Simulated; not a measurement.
Records of electronic-structure calculations.

## Relaxing Ge(100) slab, H on both faces (90 atoms)

The cell holds 90 atoms: 54 Ge and 36 H. Cell: a = 12.002 Å, b = 12.002 Å, c = 20.839 Å, α = 90.0°, β = 90.0°, γ = 90.0°. It derives from Ge (diamond-structure). diamond-structure Ge (a = 5.658 A), (100) slab of 6 atomic planes, 3 x 3 surface cells, H on the broken bonds of both faces, 12 A of vacuum; displaced by a Gaussian of 0.02 A; then relaxed. Regions: slab, 54 atoms (54 Ge); hydrogen, 36 atoms (36 H). Vacuum lies along c.

* method: Kohn-Sham DFT, PBE, PAW (set soft_2), plane waves
* program: unnamed code
* settings of one run: cutoff 420 eV, 1×1×1 k-mesh, fixed occupations
* cost: 3 runs, 10 min in all on 4 threads of Arm Neoverse V2, shared host (the runs of this entry)
* notes: One k-point samples the zone, so gaps and level spacings can miss the band edges. The program’s warnings: xc potential rough in thin density. Only the Γ point is sampled, in a cell whose shortest periodic width is 12 Å.
* energy change in the relaxation: -33.82 meV/atom
* r.m.s. displacement: 0.746 Å
* largest displacement: 1.264 Å
* free energy per atom: -2583.1594 eV/atom
* r.m.s. force component: 0.00579 eV/Å
* spacing of highest filled and lowest empty level: 1.594 eV
* potential in mid-vacuum, over the Fermi level: 4.635 eV
* wall time of the 3 DFT runs: 10 min

Relaxation lowers the energy by 33.8 meV/atom and moves atoms by 0.75 Å r.m.s.; the r.m.s. force component goes from 0.40 to 0.0058 eV/Å, and the gap from 1.22 to 1.59 eV. By the final cutoffs no bond was broken or made. First to last step the energy falls by 3.044 eV; the largest move, 1.26 Å, is that of H58, with 1 other atom within 2 % of it.

[Hosts, paths, dates, database ids (printed as entryN), source tags and the programs' standing remarks are cut or masked in the printed files.]
